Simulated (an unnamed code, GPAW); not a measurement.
# BaCd2N2 (model structure): optical spectrum from first principles

Aim: the dielectric function of BaCd2N2 (model structure), and the optical constants that follow from it. The structure is a model built here, which may or may not match a known phase. It was built so: All P replaced by N and Zn replaced by Cd in the I4/mmm structure of BaZn2P2. The cell is first relaxed with the unnamed code.

Calculated with GPAW 26.7.0; DFT, PBE, plane-wave PAW (GPAW data sets), scalar-relativistic, RPA, optical limit.

### 1. Set-up

It takes space group I4/mmm (No. 139, tetragonal). The conventional cell has a = 3.869 Å, b = 3.869 Å, c = 12.733 Å, α = 90.00°, β = 90.00°, γ = 90.00°. Nearest to Ba lie 8 N at 3.26 Å. Cd has 4 N at 2.39 Å nearest. N has 4 Cd at 2.39 Å and 4 Ba at 3.26 Å nearest. All P replaced by N and Zn replaced by Cd in the I4/mmm structure of BaZn2P2. Farther neighbours and most contacts between anions are not listed.

As a file:

```cif
data_structure
_symmetry_space_group_name_H-M 'I4/mmm'
_symmetry_Int_Tables_number 139
_cell_length_a 3.8685
_cell_length_b 3.8685
_cell_length_c 12.7327
_cell_angle_alpha 90.000
_cell_angle_beta 90.000
_cell_angle_gamma 90.000
_cell_volume 190.55
loop_
_atom_site_label
_atom_site_type_symbol
_atom_site_symmetry_multiplicity
_atom_site_Wyckoff_symbol
_atom_site_fract_x
_atom_site_fract_y
_atom_site_fract_z
_atom_site_occupancy
Ba1 Ba 2 a 0.00000 0.00000 0.00000 1
Cd1 Cd 4 d 0.50000 0.00000 0.25000 1
N1 N 4 e 0.50000 0.50000 0.13930 1
```

### 2. Relaxation

The structure was built or cut out here, so it is relaxed before any spectrum is computed.

This step: DFT, PBE, plane-wave PAW, default files, scalar-relativistic, relaxation (unnamed code).

The input, input.yaml:

```yaml
crystal:
  lattice:
    - [-1.93425572, 1.93425572, 6.36634354]
    - [1.93425572, -1.93425572, 6.36634354]
    - [1.93425572, 1.93425572, -6.36634354]
  atoms:
    - { symbol: Ba, position: [0.0, 0.0, 0.0] }
    - { symbol: Cd, position: [0.25, 0.75, 0.5] }
    - { symbol: Cd, position: [0.75, 0.25, 0.5] }
    - { symbol: "N", position: [0.6393, 0.6393, 0.0] }
    - { symbol: "N", position: [0.3607, 0.3607, 0.0] }
kpoints:
  mp_grid: { grid: [8, 8, 8] }
scf:
  occupations: { method: fermi_dirac, width: 0.05 }
hamiltonian:
  xc: pbe
output:
  forces: true
  stress: true
relax:
  f_tol: 0.02
  max_steps: 50
  cell: {}
```

Command:

```console
dft run input.yaml --threads 1 --pin off --max-ram 4096MiB --backend cpu --events-out ev --progress --plain --runs-dir out
```

Numbers of over 12 decimals in the logs are rounded to 6 here.

The program printed:

```text
basis.fft_grid_basis auto: the FFT boxes are laid along the combinations [[1, 0, 1], [0, 1, 1], [0, 0, 1]] of the cell's own vectors, 3.869, 3.869 and 6.929 Å long. The dense box has 27×27×48 points. Along the cell's own vectors, as sized, it would have 48×48×48, 3.16 times as many. Of the 16 symmetry operations that the crystal satisfies within crystal.symmetry.tolerance (time reversal apart; of a slab, those that k [...]
Engine: dft, x86_64-unknown-linux-gnu
Pseudopotentials: kind: paw
Pseudopotential: Ba, paw, valence charge 10, recommended cutoff 420 eV (normal), Ba.paw
Pseudopotential: Cd, paw, valence charge 20, recommended cutoff 420 eV (normal), Cd.paw
Pseudopotential: N, paw, valence charge 5, recommended cutoff 420 eV (normal), N.paw
Functional definition: PBE
  parameter kappa = 0.804
  parameter beta = 0.066725
  exchange = pbe_x(kappa = kappa, mu = beta*pi^2/3)
  correlation = pbe_c(beta = beta)
Crystal: 5 atoms, lattice volume = 95.275 Å³
Basis set: ecut = 420 eV, 1897 PW (Γ), FFT grids on a1+a3, a2+a3, a3, exchange–correlation on 54×54×96 points (8 copies of the dense FFT grid, shifted against one another)
Bands: 36, of which v1, the nominal top of the filled ones, is band 30 counted from 1 (29 counted from 0)
Symmetry: 16 space group operations
Space group: I4/mmm (ITA 139), of the structure as read, at distance tolerance 4.6e-5 Å
k-points: 59 of 512
Non-local potential: Ba, projectors of the file, l = 0: 3, l = 1: 2, l = 2: 2, l = 3: 2
Non-local potential: Cd, projectors of the file, l = 0: 3, l = 1: 2, l = 2: 2, l = 3: 1
Non-local potential: N, projectors of the file, l = 0: 2, l = 1: 2, l = 2: 1
PAW form: soft (Blöchl's): semilocal exchange-correlation on the pseudo side does not see the compensation charge
PAW one-centre angular grid: Ba, 194 points (default); XC on 64 Gauss nodes
PAW one-centre angular grid: Cd, 590 points (default); XC on 64 Gauss nodes
PAW one-centre angular grid: N, 110 points (default); XC on 64 Gauss nodes
Initial density: superposition of atomic densities (neutral atoms: chi_scale 0, normalization atom), corrected by the library's trained network
Initial wavefunctions: pseudopotential atomic-orbital guess
Functional: x = pbe(κ = 0.804, μ = 0.219515), c = pbe(β = 0.066725)
SCF iter   1: F=—  HF=-23224.996969 eV  |F-HF|=—  |Δ(HF+E_count)|=         —  Δρ=3.10e-3  dr2=1.92e-2  ethr=1.77e-3  ⟨swp⟩=8.6  Hψ=9534  notcnv=0  defer=1
preconditioner: auto → Resta (q_TF=auto, 2.526 Å⁻¹)  ε∞=5.9  [insulator: Δε(μ)=0.327 eV  Ē_g=11.096 eV  σ=0.050 eV  W_gap=0.89  n_scr=32 (ndim 8)  ℏωp=24.7 eV  f_vac=0.000  D(μ)=0.08/eV (n_scr^D=0)  ε∞_Penn≈5.9]
SCF iter   2: F=—  HF=-23224.995350 eV  |F-HF|=—  |Δ(HF+E_count)|=   1.62e-3  Δρ=9.33e-4  dr2=1.41e-3  ethr=3.19e-5  ⟨swp⟩=2.3  Hψ=4308  notcnv=0  defer=44
SCF iter   3: F=—  HF=-23224.995258 eV  |F-HF|=—  |Δ(HF+E_count)|=   9.22e-5  Δρ=3.68e-4  dr2=3.11e-4  ethr=2.36e-6  ⟨swp⟩=2.0  Hψ=3085  notcnv=0  defer=44
SCF iter   4: F=—  HF=-23224.995246 eV  |F-HF|=—  |Δ(HF+E_count)|=   1.17e-5  Δρ=1.01e-4  dr2=1.68e-5  ethr=5.18e-7  ⟨swp⟩=2.0  Hψ=3584  notcnv=0  defer=44
SCF iter   5: F=—  HF=-23224.995251 eV  |F-HF|=—  |Δ(HF+E_count)|=   4.62e-6  Δρ=3.18e-5  dr2=9.31e-7  ethr=2.80e-8  ⟨swp⟩=2.0  Hψ=3554  notcnv=0  defer=44
SCF iter   6: F=—  HF=-23224.995251 eV  |F-HF|=—  |Δ(HF+E_count)|=   1.74e-7  Δρ=1.40e-5  dr2=2.10e-7  ethr=1.67e-10  ⟨swp⟩=6.0  Hψ=8536  notcnv=0
SCF iter   7: F=-23224.995251 eV  HF=-23224.995251 eV  |F-HF|=8.60e-9  |Δ(HF+E_count)|=   1.02e-8  Δρ=3.08e-6  dr2=1.69e-8  ethr=1.67e-10  ⟨swp⟩=4.2  Hψ=7683  notcnv=0
SCF 1 converged in 7 iterations: F = -23224.995251 eV  dr2 = 1.69e-8
  greatest PAW one-centre occupation: 1.000 electrons in one spin orbital (limit 2), on the Cd atom at site 2 (counted from 0), in its partial waves of l = 0
relax step   1: F+E_penalty+E_count = -23224.99525103 eV  Δ(F+E_penalty+E_count) = +0.000e0 eV  max|allowed force component| = 3.983e-1 eV/Å  Δτ_max = 0.0000 Å  P = +0.621 GPa  Ω = 95.275 Å³  (7 SCF iters, dr2 threshold 1.00e-7 eV, accepted)
Crystal: 5 atoms, lattice volume = 93.368 Å³
Basis set: ecut = 420 eV, 1857 PW (Γ), FFT grids on a1+a3, a2+a3, a3, exchange–correlation on 54×54×96 points (8 copies of the dense FFT grid, shifted against one another)
Initial density: handed on by an earlier stage of this run
Initial wavefunctions: those handed on with the density
iter 1 solved again at ethr=1.58e-4 eV; its pass at ethr=3.10e-3 eV (dr2=9.49e-2 eV) is discarded
SCF iter   1: F=—  HF=-23225.104547 eV  |F-HF|=—  |Δ(HF+E_count)|=         —  Δρ=9.39e-3  dr2=9.51e-2  ethr=1.58e-4  ⟨swp⟩=1.9  Hψ=13566  notcnv=0
preconditioner: auto → Resta (q_TF=auto, 2.534 Å⁻¹)  ε∞=6.1  [insulator: Δε(μ)=0.244 eV  Ē_g=11.039 eV  σ=0.050 eV  W_gap=0.57  n_scr=32 (ndim 8)  ℏωp=24.9 eV  f_vac=0.000  D(μ)=0.07/eV (n_scr^D=0)  ε∞_Penn≈6.1]
SCF iter   2: F=—  HF=-23225.088381 eV  |F-HF|=—  |Δ(HF+E_count)|=   1.62e-2  Δρ=3.44e-3  dr2=1.37e-2  ethr=1.58e-4  ⟨swp⟩=2.3  Hψ=3534  notcnv=0
SCF iter   3: F=—  HF=-23225.086204 eV  |F-HF|=—  |Δ(HF+E_count)|=   2.18e-3  Δρ=7.81e-4  dr2=7.90e-4  ethr=2.29e-5  ⟨swp⟩=2.0  Hψ=3732  notcnv=0
SCF iter   4: F=—  HF=-23225.086084 eV  |F-HF|=—  |Δ(HF+E_count)|=   1.20e-4  Δρ=1.44e-4  dr2=1.77e-5  ethr=1.32e-6  ⟨swp⟩=2.1  Hψ=3826  notcnv=0
SCF iter   5: F=—  HF=-23225.086153 eV  |F-HF|=—  |Δ(HF+E_count)|=   6.93e-5  Δρ=5.94e-5  dr2=2.29e-6  ethr=2.95e-8  ⟨swp⟩=2.4  Hψ=3927  notcnv=0
SCF iter   6: F=-23225.086153 eV  HF=-23225.086153 eV  |F-HF|=1.01e-7  |Δ(HF+E_count)|=   9.05e-8  Δρ=1.89e-5  dr2=3.05e-7  ethr=8.33e-10  ⟨swp⟩=6.3  Hψ=9820  notcnv=0
SCF 2 converged in 6 iterations: F = -23225.086153 eV  dr2 = 3.05e-7
relax step   2: F+E_penalty+E_count = -23225.08615263 eV  Δ(F+E_penalty+E_count) = -9.090e-2 eV  max|allowed force component| = 1.129e-1 eV/Å  Δτ_max = 0.0838 Å  P = +0.045 GPa  Ω = 93.368 Å³  energy of the carried Pulay correction = +2.606e-3 eV  (6 SCF iters, dr2 threshold 5.00e-7 eV, accepted)
Crystal: 5 atoms, lattice volume = 94.048 Å³
Basis set: ecut = 420 eV, 1873 PW (Γ), FFT grids on a1+a3, a2+a3, a3, exchange–correlation on 54×54×96 points (8 copies of the dense FFT grid, shifted against one another)
iter 1 solved again at ethr=7.15e-6 eV; its pass at ethr=3.10e-3 eV (dr2=4.29e-3 eV) is discarded
SCF iter   1: F=—  HF=-23225.089408 eV  |F-HF|=—  |Δ(HF+E_count)|=         —  Δρ=1.99e-3  dr2=4.08e-3  ethr=7.15e-6  ⟨swp⟩=3.3  Hψ=11688  notcnv=0
preconditioner: auto → Resta (q_TF=auto, 2.531 Å⁻¹)  ε∞=6.0  [insulator: Δε(μ)=0.285 eV  Ē_g=11.066 eV  σ=0.050 eV  W_gap=0.63  n_scr=32 (ndim 8)  ℏωp=24.8 eV  f_vac=0.000  D(μ)=0.07/eV (n_scr^D=0)  ε∞_Penn≈6.0]
SCF iter   2: F=—  HF=-23225.088701 eV  |F-HF|=—  |Δ(HF+E_count)|=   7.06e-4  Δρ=7.48e-4  dr2=6.67e-4  ethr=6.80e-6  ⟨swp⟩=2.0  Hψ=2935  notcnv=0
SCF iter   3: F=—  HF=-23225.088584 eV  |F-HF|=—  |Δ(HF+E_count)|=   1.17e-4  Δρ=1.61e-4  dr2=4.34e-5  ethr=1.11e-6  ⟨swp⟩=2.0  Hψ=3570  notcnv=0
SCF iter   4: F=—  HF=-23225.088616 eV  |F-HF|=—  |Δ(HF+E_count)|=   3.20e-5  Δρ=2.89e-5  dr2=9.46e-7  ethr=7.23e-8  ⟨swp⟩=2.0  Hψ=3685  notcnv=0
iter 5 did not close the SCF: its close was put off for the readings that it lacked (scf_convergence_deferred on its scf_iter line)
SCF iter   5: F=-23225.088616 eV  HF=-23225.088616 eV  |F-HF|=7.39e-8  |Δ(HF+E_count)|=   8.29e-9  Δρ=1.42e-5  dr2=1.31e-7  ethr=1.58e-9  ⟨swp⟩=2.6  Hψ=3976  notcnv=0
SCF iter   6: F=-23225.088616 eV  HF=-23225.088616 eV  |F-HF|=4.70e-9  |Δ(HF+E_count)|=   1.96e-8  Δρ=4.28e-6  dr2=1.47e-8  ethr=2.18e-10  ⟨swp⟩=4.2  Hψ=9857  notcnv=0
SCF 3 converged in 6 iterations: F = -23225.088616 eV  dr2 = 1.47e-8
relax step   3: F+E_penalty+E_count = -23225.08861595 eV  Δ(F+E_penalty+E_count) = -2.463e-3 eV  max|allowed force component| = 1.639e-2 eV/Å  Δτ_max = 0.0199 Å  P = -0.145 GPa  Ω = 94.048 Å³  energy of the carried Pulay correction = +1.672e-3 eV  (6 SCF iters, dr2 threshold 5.00e-7 eV, accepted)
[...]
relax step   4: F+E_penalty+E_count = -23225.08883155 eV  Δ(F+E_penalty+E_count) = -2.156e-4 eV  max|allowed force component| = 7.516e-3 eV/Å  Δτ_max = 0.0005 Å  P = -0.046 GPa  Ω = 93.943 Å³  energy of the carried Pulay correction = +1.815e-3 eV  (6 SCF iters, dr2 threshold 5.66e-8 eV, accepted)
[...]
relax step   5: F+E_penalty+E_count = -23225.08890293 eV  Δ(F+E_penalty+E_count) = -7.138e-5 eV  max|allowed force component| = 5.793e-4 eV/Å  Δτ_max = 0.0010 Å  P = +0.000 GPa  Ω = 93.902 Å³  energy of the carried Pulay correction = +1.872e-3 eV  (6 SCF iters, dr2 threshold 1.21e-8 eV, accepted)
[...]
relax step   6: F+E_penalty+E_count = -23225.08847051 eV  Δ(F+E_penalty+E_count) = +4.324e-4 eV  max|allowed force component| = 1.379e-3 eV/Å  Δτ_max = 0.0000 Å  P = -0.009 GPa  Ω = 93.902 Å³  stress off target by 7.65e-2 GPa  SCF on the basis re-selected at this cell (its energy is not comparable with the rows above)  (6 SCF iters)
[...]
relax step   7: F+E_penalty+E_count = -23225.08852359 eV  Δ(F+E_penalty+E_count) = -5.308e-5 eV  max|allowed force component| = 3.003e-4 eV/Å  Δτ_max = 0.0003 Å  P = -0.001 GPa  Ω = 93.877 Å³  energy of the carried Pulay correction = +3.242e-5 eV  (6 SCF iters, dr2 threshold 1.46e-8 eV, accepted)
iter 1 solved again at ethr=1.82e-6 eV; its pass at ethr=3.10e-3 eV (dr2=1.09e-3 eV) is discarded
SCF iter   1: F=—  HF=-23225.088451 eV  |F-HF|=—  |Δ(HF+E_count)|=         —  Δρ=2.63e-6  dr2=1.34e-9  ethr=1.82e-6  ⟨swp⟩=3.6  Hψ=14407  notcnv=0
eigensolver tolerance schedule: the retry pair's looser diagonalisation over-reported the residual by 811954.44 of it (diagonalisation noise at an unbounded share of the residual, at the tolerance the schedule requests for it); recorded, not acted on — ethr = c·dr2/N_el stays at c = 1.0e-1
SCF iter   2: F=—  HF=-23225.088502 eV  |F-HF|=—  |Δ(HF+E_count)|=   5.15e-5  Δρ=1.45e-6  dr2=2.92e-10  ethr=2.24e-12  ⟨swp⟩=5.3  Hψ=7602  notcnv=0
SCF iter   3: F=—  HF=-23225.088502 eV  |F-HF|=—  |Δ(HF+E_count)|=   1.12e-9  Δρ=6.82e-7  dr2=5.97e-11  ethr=1.00e-12  ⟨swp⟩=2.6  Hψ=3731  notcnv=0
iter 4 did not close the SCF: its close was put off for the readings that it lacked (scf_convergence_deferred on its scf_iter line)
SCF iter   4: F=-23225.088502 eV  HF=-23225.088502 eV  |F-HF|=0.00e0  |Δ(HF+E_count)|=  3.60e-10  Δρ=8.14e-8  dr2=2.79e-12  ethr=1.00e-12  ⟨swp⟩=1.4  Hψ=2181  notcnv=0
iter 5 did not close the SCF: its close was put off for the readings that it lacked (scf_convergence_deferred on its scf_iter line)
SCF iter   5: F=-23225.088502 eV  HF=-23225.088502 eV  |F-HF|=7.28e-12  |Δ(HF+E_count)|=  7.28e-12  Δρ=1.84e-8  dr2=4.05e-13  ethr=1.00e-12  ⟨swp⟩=1.1  Hψ=2130  notcnv=0
iter 6 did not close the SCF: its close was put off for the readings that it lacked (scf_convergence_deferred on its scf_iter line)
SCF iter   6: F=-23225.088502 eV  HF=-23225.088502 eV  |F-HF|=1.46e-11  |Δ(HF+E_count)|=  7.28e-12  Δρ=6.18e-9  dr2=3.50e-14  ethr=1.00e-12  ⟨swp⟩=1.2  Hψ=2134  notcnv=0
iter 7 did not close the SCF: its close was put off for the readings that it lacked (scf_convergence_deferred on its scf_iter line)
SCF iter   7: F=-23225.088502 eV  HF=-23225.088502 eV  |F-HF|=0.00e0  |Δ(HF+E_count)|=  1.46e-11  Δρ=1.49e-9  dr2=2.00e-15  ethr=1.00e-12  ⟨swp⟩=1.1  Hψ=2131  notcnv=0
SCF iter   8: F=-23225.088502 eV  HF=-23225.088502 eV  |F-HF|=3.64e-12  |Δ(HF+E_count)|=  3.64e-12  Δρ=4.15e-10  dr2=1.52e-16  ethr=1.00e-12  ⟨swp⟩=3.4  Hψ=5457  notcnv=0
SCF 8 converged in 8 iterations: F = -23225.088502 eV  dr2 = 1.52e-16
relax step   8: F+E_penalty+E_count = -23225.08850227 eV  Δ(F+E_penalty+E_count) = +2.132e-5 eV  max|allowed force component| = 3.012e-4 eV/Å  Δτ_max = 0.0000 Å  P = -0.001 GPa  Ω = 93.877 Å³  stress off target by 5.06e-3 GPa  SCF on the basis re-selected at this cell (its energy is not comparable with the rows above)  (8 SCF iters)
basis re-selected at this cell: Δ(F+E_penalty+E_count) = +2.132e-5 eV, ΔP = -0.000 GPa vs the last step (what re-selecting the basis moved, of the pressure what is left beyond the Pulay correction that the steps carried, after the strain that the cell walked since its last selection, with what the two solves' SCF thresholds leave and, on support functions, any second-order correction that the steps lacked; it is no m [...]
SCF converged after 8 iterations
Free energy (F): -23225.088502 eV
Harris-Foulkes:  -23225.088502 eV  (|F-HF|=3.64e-12)
Internal energy: -23225.087762 eV  (E = F + TS)
E sigma→0 (E₀):  -23225.088132 eV
Entropy (-TS):   -0.000740 eV (-0.148 meV/atom)
Fermi energy:    11.705025 eV
--- Per-component energies (eV) ---
  E_band       = -843.444853
  E_kinetic    = 1428.580065
  E_local      = -9146.827647  (includes V_loc(G=0)·N_el)
  E_nonlocal   = 215.138359
  E_hartree    = 4270.423739
  E_xc         = -641.466218
  E_vxc        = -731.368741  (∫ρ·V_xc dr)
  E_paw        = -13643.638806  (= ΣΔE_a)
  E_vpaw       = -1149.814562  (= ΣTr[D̂ρ^β])
  E_aug_tail   = 0.000194  (compensation charges beyond the density's cutoff)
  E_ewald      = -5707.297448
  E_smearing   = -0.000740  (= −TS)
  E_closure    = 0.000000  (closes the sum)
  Σ components = -23225.088502   (vs F -23225.088502, Δ=0.00e0)
--- Forces (eV/Å), atoms counted from 1 ---
  atom   1  Ba    -0.00000000     0.00000000     0.00000000
  atom   2  Cd    -0.00000000     0.00000000     0.00000000
  atom   3  Cd    -0.00000000    -0.00000000     0.00000000
  atom   4  N      0.00000000     0.00000000    -0.00030115
  atom   5  N      0.00000000     0.00000000     0.00030115
  max |Σ_I F_I| component: 1.12e-16 eV/Å
--- Stress (GPa, compression-positive) ---
        0.001107       0.000000      -0.000000
        0.000000       0.001107       0.000000
        0.000000      -0.000000      -0.005056
  P = ⅓ Tr σ = -0.0009 GPa (-0.009 kbar)
--- Relaxed structure (6 steps of the walk, 6 accepted, 2 SCFs on fresh bases) ---
  F+E_penalty+E_count = -23225.08850227 eV   max|allowed force component| = 3.012e-4 eV/Å   (the final SCF, on the basis selected at the relaxed cell)
  cell:  # Å, volume = 93.8772 Å³
    - [-1.962398, 1.962398, 6.094328]
    - [1.962398, -1.962398, 6.094328]
    - [1.962398, 1.962398, -6.094328]
  atoms:
    - { symbol: Ba, position: [-2.733349961254578e-19, -2.733349961254578e-19, 0] }
    - { symbol: Cd, position: [0.250000, 0.75, 0.500000] }
    - { symbol: Cd, position: [0.75, 0.250000, 0.500000] }
    - { symbol: N, position: [0.634379, 0.634379, 0] }
    - { symbol: N, position: [0.365621, 0.365621, 0] }
```

The job ended after 52 s (1 thread of Intel Xeon Platinum 8488C (Sapphire Rapids), shared host; peak memory 0.53 GiB).

Relaxation path:

```
step  energy less that of the first step (eV)  largest force component (eV/Å)  pressure (GPa)  volume (Å³)
   1                                   0.0000                          0.3983            0.62        95.27
   2                                  -0.0909                          0.1129            0.05        93.37
   3                                  -0.0934                          0.0164           -0.15        94.05
   4                                  -0.0936                          0.0075           -0.05        93.94
   5                                  -0.0937                          0.0006            0.00        93.90
  6*                                  -0.0932                          0.0014           -0.01        93.90
   7                                  -0.0933                          0.0003            0.00        93.88
  8*                                  -0.0933                          0.0003            0.00        93.88
```

Relaxation steps marked * repeat the geometry before them on a plane-wave basis chosen anew for their cell, so energy and pressure can jump there.

Forces are held to the 16 operations that the run works with; a distortion that breaks them can't arise in this run.

```
conventional cell, symmetrised  before   after  change
                         a (Å)   3.869   3.925  +1.5 %
                         b (Å)   3.869   3.925  +1.5 %
                         c (Å)  12.733  12.189  -4.3 %
              volume (Å³/atom)   19.05   18.78  -1.5 %
```

The atoms that moved most (Å, as changes of fractional coordinates times the final cell):

```
atom     dx     dy      dz  length
  N4  0.000  0.000  -0.060   0.060
  N5  0.000  0.000   0.060   0.060
```

Final coordinates:

```cif
data_structure
_symmetry_space_group_name_H-M 'P 1'
_symmetry_Int_Tables_number 1
_cell_length_a 6.6965
_cell_length_b 6.6965
_cell_length_c 6.6965
_cell_angle_alpha 145.919
_cell_angle_beta 145.919
_cell_angle_gamma 48.967
_cell_volume 93.88
loop_
_atom_site_label
_atom_site_type_symbol
_atom_site_fract_x
_atom_site_fract_y
_atom_site_fract_z
_atom_site_occupancy
Ba1 Ba 0.00000 0.00000 0.00000 1
Cd2 Cd 0.25000 0.75000 0.50000 1
Cd3 Cd 0.75000 0.25000 0.50000 1
N4 N 0.63438 0.63438 0.00000 1
N5 N 0.36562 0.36562 0.00000 1
```

The relaxation ends with a largest force component of 3.0e-4 eV/Å and a pressure of 0.00 GPa.

(Continued in part 2 of 3.)

[Machine, clock and banner lines and Python warnings are left out of the logs.]

[Logs are printed without paths, hosts, clocks, repeated set-up lines and the standing remarks that a program may print on its own settings, such as how far it seeks lower states.]

[Hosts, paths, dates, database ids (printed as entryN), source tags and the programs' standing remarks are cut or masked in the printed files.]
